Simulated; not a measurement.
# Fe(100) / 5.0 Å vacuum / Al(100): current against voltage, part 2 of 2

Aim: the current through Fe(100) / 5.0 Å vacuum / Al(100) against voltage, with the density solved under bias.

unnamed code; plane-wave DFT, PBE, PAW files, collinear spin; density and current solved under bias between two reservoirs (Landauer), atoms on ideal sites.

So far: The structure; Under bias.

## 2. Under bias (continued)

Curves for up to five of the biases; the window between the two Fermi levels is ±V/2. Transmission per spin, zone mean, spin down against energy, zero at the mean Fermi level; read off at these points:

| energy (eV) | 0 V | 0.8 V | -0.8 V | 1.6 V | -1.6 V |
| --- | --- | --- | --- | --- | --- |
| -1.00 | - | - | - | 9.8e-4 | 0.00432 |
| -0.90 | - | - | - | 0.00165 | 0.00411 |
| -0.80 | - | - | - | 0.00484 | 0.00516 |
| -0.70 | - | - | - | 0.00495 | 0.0159 |
| -0.60 | - | 0.0131 | 0.00841 | 0.0128 | 0.00713 |
| -0.50 | - | 0.0126 | 0.00730 | 0.0328 | 0.0141 |
| -0.40 | - | 0.00857 | 0.0188 | 0.00802 | 0.0227 |
| -0.30 | - | 0.0187 | 0.0407 | 0.0121 | 0.0348 |
| -0.25 | 0.0293 | 0.0212 | 0.0209 | 0.0109 | 0.0370 |
| -0.20 | 0.0185 | 0.0244 | 0.0171 | 0.0146 | 0.0563 |
| -0.10 | 0.0128 | 0.0289 | 0.0469 | 0.0223 | 0.0549 |
| 0.00 | 0.0418 | 0.0457 | 0.0608 | 0.0368 | 0.0602 |
| 0.07 | 0.0578 | 0.0587 | 0.0694 | 0.0447 | 0.0820 |
| 0.10 | 0.0502 | 0.0607 | 0.0743 | 0.0451 | 0.0823 |
| 0.14 | 0.0555 | 0.0592 | 0.0487 | 0.0409 | 0.0881 |
| 0.20 | 0.0301 | 0.0382 | 0.0883 | 0.0445 | 0.0772 |
| 0.30 | - | 0.0276 | 0.0843 | 0.0521 | 0.0919 |
| 0.40 | - | 0.0719 | 0.115 | 0.0658 | 0.117 |
| 0.50 | - | 0.0817 | 0.117 | 0.0490 | 0.114 |
| 0.58 | - | 0.0428 | 0.135 | 0.0440 | 0.0846 |
| 0.60 | - | 0.0474 | 0.118 | 0.0412 | 0.0773 |
| 0.70 | - | - | - | 0.0484 | 0.0288 |
| 0.76 | - | - | - | 0.0967 | 0.0321 |
| 0.80 | - | - | - | 0.0803 | 0.0400 |
| 0.90 | - | - | - | 0.0502 | 0.0519 |
| 1.00 | - | - | - | 0.0625 | 0.0369 |

Open channels of the leads at 0 V, zone mean against energy, zero at the Fermi level:

| energy (eV) | channels left up | channels_left down | channels right up | channels_right down |
| --- | --- | --- | --- | --- |
| -0.288 | 2.17 | 1.32 | 1.54 | 1.54 |
| -0.252 | 2.28 | 1.07 | 1.56 | 1.56 |
| -0.216 | 2.17 | 1.03 | 1.58 | 1.58 |
| -0.180 | 2.19 | 1.01 | 1.58 | 1.58 |
| -0.144 | 2.13 | 1.03 | 1.60 | 1.60 |
| -0.108 | 2.01 | 0.969 | 1.62 | 1.62 |
| -0.072 | 1.99 | 0.949 | 1.60 | 1.62 |
| -0.036 | 1.99 | 0.949 | 1.70 | 1.70 |
| 0.000 | 1.97 | 0.990 | 1.58 | 1.58 |
| 0.036 | 2.01 | 0.949 | 1.62 | 1.62 |
| 0.072 | 1.79 | 0.949 | 1.70 | 1.70 |
| 0.108 | 1.59 | 0.806 | 1.70 | 1.70 |
| 0.144 | 1.34 | 0.806 | 1.69 | 1.69 |
| 0.180 | 1.26 | 0.806 | 1.63 | 1.63 |
| 0.216 | 1.20 | 0.847 | 1.63 | 1.63 |
| 0.252 | 1.16 | 0.867 | 1.59 | 1.59 |
| 0.288 | 1.10 | 0.888 | 1.63 | 1.63 |

The Hartree potential energy less that at 0 V, planar mean by z:

| z (Å) | 0.8 V (eV) | -0.8 V (eV) | 1.6 V (eV) | -1.6 V (eV) |
| --- | --- | --- | --- | --- |
| 0.0 | -0.0184 | -3.8e-4 | -0.0297 | 0.00457 |
| 2.5 | 0.181 | -0.188 | 0.364 | -0.371 |
| 5.0 | 0.366 | -0.364 | 0.730 | -0.724 |
| 7.5 | 0.400 | -0.398 | 0.795 | -0.792 |
| 10.0 | 0.399 | -0.398 | 0.795 | -0.791 |
| 12.5 | 0.398 | -0.397 | 0.793 | -0.789 |
| 15.0 | 0.396 | -0.395 | 0.789 | -0.785 |
| 17.5 | 0.392 | -0.393 | 0.782 | -0.778 |
| 20.0 | 0.389 | -0.392 | 0.774 | -0.775 |
| 22.5 | 0.389 | -0.390 | 0.775 | -0.775 |
| 25.0 | 0.385 | -0.385 | 0.767 | -0.768 |
| 27.5 | 0.378 | -0.378 | 0.756 | -0.744 |
| 30.0 | 0.380 | -0.384 | 0.774 | -0.742 |
| 32.5 | -0.0700 | 0.118 | -0.0852 | 0.155 |
| 35.0 | -0.383 | 0.385 | -0.776 | 0.757 |
| 37.5 | -0.385 | 0.385 | -0.777 | 0.760 |
| 40.0 | -0.388 | 0.390 | -0.784 | 0.774 |
| 42.5 | -0.382 | 0.386 | -0.772 | 0.764 |
| 45.0 | -0.379 | 0.390 | -0.769 | 0.780 |
| 47.5 | -0.393 | 0.395 | -0.790 | 0.791 |
| 50.0 | -0.401 | 0.398 | -0.805 | 0.796 |
| 52.5 | -0.398 | 0.400 | -0.801 | 0.804 |
| 55.0 | -0.390 | 0.401 | -0.788 | 0.807 |
| 57.5 | -0.395 | 0.402 | -0.796 | 0.809 |
| 60.0 | -0.339 | 0.308 | -0.668 | 0.622 |
| 62.5 | -0.148 | 0.122 | -0.287 | 0.250 |

Spin density in the ca plane at fractional y = 0.000, with atoms of Fe and Al within 0.2 Å of it.

Ten even steps from '0' (0.0 e/Å³) to '9' (6.3 e/Å³), each cell a mean:
```
30000025300000363000000000000000000000000000
00000001000000010000000000000000000000000000
00000000000000000000000000000000000000000000
00000000000000000000000000000000000000000000
00000000000000000000000000000000000000000000
00000000000000000000000000000000000000000000
10000012100000131000000000000000000000000000
51000037510000495100000000000000000000000000
```
Columns run along c (16.0 Å, from fractional 0.38 to 0.63 of the cell), rows up along a (2.9 Å). Atoms in or near the plane, at fractional coordinates: Fe at (0.42, 0.00), Fe at (0.47, 0.00), Al at (0.54, 0.00), Al at (0.61, 0.00).

Valence density in the ca plane at fractional y = 0.000, with atoms of Fe and Al within 0.2 Å of it. It is the smooth field of the valence electrons, not physical close to the nuclei.

Values in e/Å³, 5 rows by 16 columns, each cell a mean:
```
 5  0  9  3  0 10  1  0  0  0  0  0  0  0  0  0
 0  0  1  0  0  1  0  0  0  0  0  0  0  0  0  0
 0  0  0  0  0  0  0  0  0  0  0  0  0  0  0  0
 1  0  1  1  0  2  0  0  0  0  0  0  0  0  0  0
 7  0 14  4  0 16  2  0  0  0  0  0  0  0  0  0
```
Columns run along c (16.0 Å, from fractional 0.38 to 0.63 of the cell), rows up along a (2.9 Å). Atoms in or near the plane, at fractional coordinates: Fe at (0.42, 0.00), Fe at (0.47, 0.00), Al at (0.54, 0.00), Al at (0.61, 0.00).

Electrostatic potential energy in the ca plane at fractional y = 0.000, with atoms of Fe and Al within 0.2 Å of it. With pseudopotentials it is smooth inside the atoms' cores, unlike the true potential.

Ten even steps from '0' (-44 eV) to '9' (13 eV), each cell a mean:
```
03899610048985100489999999867766899998677668
36999853479997424799999999876667999998766679
89999988899999878999999999988789999999887889
99999999999999999999999999999999999999998999
99999999999999989999999999998889999999988899
68999875689998656899999999986678999999876789
15899720158996201589999999866667899998666668
02799500038984000389999999867876899998678768
```
Columns run along c (16.0 Å, from fractional 0.38 to 0.63 of the cell; values clipped at the 3rd and 97th percentile), rows up along a (2.9 Å). Atoms in or near the plane, at fractional coordinates: Fe at (0.42, 0.00), Fe at (0.47, 0.00), Al at (0.54, 0.00), Al at (0.61, 0.00).

The biased cycles converged, and the potential of a lead differs from one period to the next by at most 51 meV, more than the few hundredths of an eV wanted.

By hand: at 1.6 V the transmission averages 0.0406 per spin between −V/2 and V/2, so I ≈ G0 T V = 7.748×10⁻⁵ S × 0.0406 × 1.6 V = 5.0e-6 A, against 5.1e-6 A from the program's sum.

## 3. Differences of the sweep

This step: plane-wave DFT, PBE, PAW files, collinear spin; density and current solved under bias between two reservoirs (Landauer), differences of the sweep.

The dI/dV by differences by bias:

| bias (V) | dI/dV by differences (G0 a cell) |
| --- | --- |
| -1.200 | 0.0445 |
| -0.400 | 0.0546 |
| 0.400 | 0.0450 |
| 1.200 | 0.0366 |

Rectification, by row:

| \|V\| (V) | I(+V) / \|I(-V)\| |
| --- | --- |
| 0.8 | 0.8244 |
| 1.6 | 0.8238 |

## 4. The same junction, with changed settings

A repeat with other settings, which the program refuses.

This step: plane-wave DFT, PBE, PAW files, collinear spin; density and current solved under bias between two reservoirs (Landauer), atoms on ideal sites; changed: hamiltonian.hubbard = {"sites": [{"species": "Fe", "l": "d", "u_eff": 6.0}], "double_counting": "fll"}.

Contents of input.yaml:

```yaml
crystal:
  lattice:
    - [2.8665, 0.0, 0.0]
    - [0.0, 2.8665, 0.0]
    - [0.0, 0.0, 64.1313703889]
  atoms:
    - { symbol: Fe, position: [0.0, 0.0, 0.10915095], spin: 3.0 }
    - { symbol: Fe, position: [0.5, 0.5, 0.131499607], spin: 3.0 }
    - { symbol: Fe, position: [0.0, 0.0, 0.153848264], spin: 3.0 }
    - { symbol: Fe, position: [0.5, 0.5, 0.176196921], spin: 3.0 }
    - { symbol: Fe, position: [0.0, 0.0, 0.198545578], spin: 3.0 }
    - { symbol: Fe, position: [0.5, 0.5, 0.220894235], spin: 3.0 }
    - { symbol: Fe, position: [0.0, 0.0, 0.243242892], spin: 3.0 }
    - { symbol: Fe, position: [0.5, 0.5, 0.265591549], spin: 3.0 }
    - { symbol: Fe, position: [0.0, 0.0, 0.287940206], spin: 3.0 }
    - { symbol: Fe, position: [0.5, 0.5, 0.310288863], spin: 3.0 }
    - { symbol: Fe, position: [0.0, 0.0, 0.33263752], spin: 3.0 }
    - { symbol: Fe, position: [0.5, 0.5, 0.354986177], spin: 3.0 }
    - { symbol: Fe, position: [0.0, 0.0, 0.377334834], spin: 3.0 }
    - { symbol: Fe, position: [0.5, 0.5, 0.399683491], spin: 3.0 }
    - { symbol: Fe, position: [0.0, 0.0, 0.422032148], spin: 3.0 }
    - { symbol: Fe, position: [0.5, 0.5, 0.444380805], spin: 3.0 }
    - { symbol: Fe, position: [0.0, 0.0, 0.466729462], spin: 3.0 }
    - { symbol: Al, position: [0.0, 0.0, 0.5446944263] }
    - { symbol: Al, position: [0.5, 0.5, 0.5761630284] }
    - { symbol: Al, position: [0.0, 0.0, 0.6076316306] }
    - { symbol: Al, position: [0.5, 0.5, 0.6391002328] }
    - { symbol: Al, position: [0.0, 0.0, 0.6705688349] }
    - { symbol: Al, position: [0.5, 0.5, 0.7020374371] }
    - { symbol: Al, position: [0.0, 0.0, 0.7335060392] }
    - { symbol: Al, position: [0.5, 0.5, 0.7649746414] }
    - { symbol: Al, position: [0.0, 0.0, 0.7964432436] }
    - { symbol: Al, position: [0.5, 0.5, 0.8279118457] }
    - { symbol: Al, position: [0.0, 0.0, 0.8593804479] }
    - { symbol: Al, position: [0.5, 0.5, 0.89084905] }
magnetization:
  spin_polarized: true
kpoints:
  mp_grid: { grid: [7, 7, 1] }
hamiltonian:
  xc: pbe
  hubbard: { sites: [{ species: Fe, l: d, u_eff: 6.0 }], double_counting: fll }
scf:
  occupations: { method: fermi_dirac, width: 0.1 }
  max_iter: 80
output:
  current_voltage:
    leads: [[7, 9], [22, 24]]
    bias: [0.8, -0.8, 1.6, -1.6]
    kmesh: [14, 14]
    de: 0.036
    electrode_ends: [16, 17]
  write_potential: true
  write_density: true
  volumetric_format: npy
```

Started as:

```bash
dft run input.yaml --threads 4 --pin off --max-ram 15360MiB --backend cpu --events-out ev --progress --plain --runs-dir out
```

Numbers of over 12 decimals in the logs are rounded to 6 here.

The program printed:

```text
Error: output.current_voltage with hamiltonian.hubbard — under bias the Hubbard occupations are kept to the symmetry of the cell at no bias, whose operations and time reversal a current can break; remove hamiltonian.hubbard, or drop output.current_voltage
```

Wall time 0.58 s (4 threads of Arm Neoverse V1, shared host); peak memory 0.031 GiB.

The program refused the input before any cycle.

The program's message: “Error: output.current_voltage with hamiltonian.hubbard — under bias the Hubbard occupations are kept to the symmetry of the cell at no bias, whose operations and time reversal a current can break; rem …”

## 5. Results

```json
{
  "conductance at 0 V": "3.7e13 S/m²",
  "current density at -1.6 V": "-7.48e13 A/m²",
  "current density at -0.8 V": "-4.12e13 A/m²",
  "current density at 0.8 V": "3.40e13 A/m²",
  "current density at 1.6 V": "6.16e13 A/m²",
  "voltage drop at 1.6 V": "1.55 V"
}
```

The junction passes 6.2e13 A/m² at 1.6 V and has a conductance of 3.7e13 S/m² at 0 V. With 0.040 G0 per surface cell the junction is in the tunnelling regime. 96.7 % of the bias falls between the cuts in the two leads at 1.6 V, the rest at the reservoirs. From 0.8 to 1.6 V in size, I/V changes by a factor of 0.91 on the positive branch (near linear) and 0.91 on the negative one (near linear). At ±1.6 V the two directions differ by 21 % (1.3 % on the half mesh), too little to show a rectification. The leads' potential fails to repeat by up to 51 meV, more than the few hundredths of an eV wanted. On every other k-point the current differs by up to 30 % (at -0.8 V), so the mesh isn't converged. One magnetic start was tried, and the two spins conduct in parallel without mixing.

[Logs are printed without paths, hosts, clocks, repeated set-up lines and the standing remarks that a program may print on its own settings, such as how far it seeks lower states.]

[Hosts, paths, dates, database ids (printed as entryN), source tags and the programs' standing remarks are cut or masked in the printed files.]
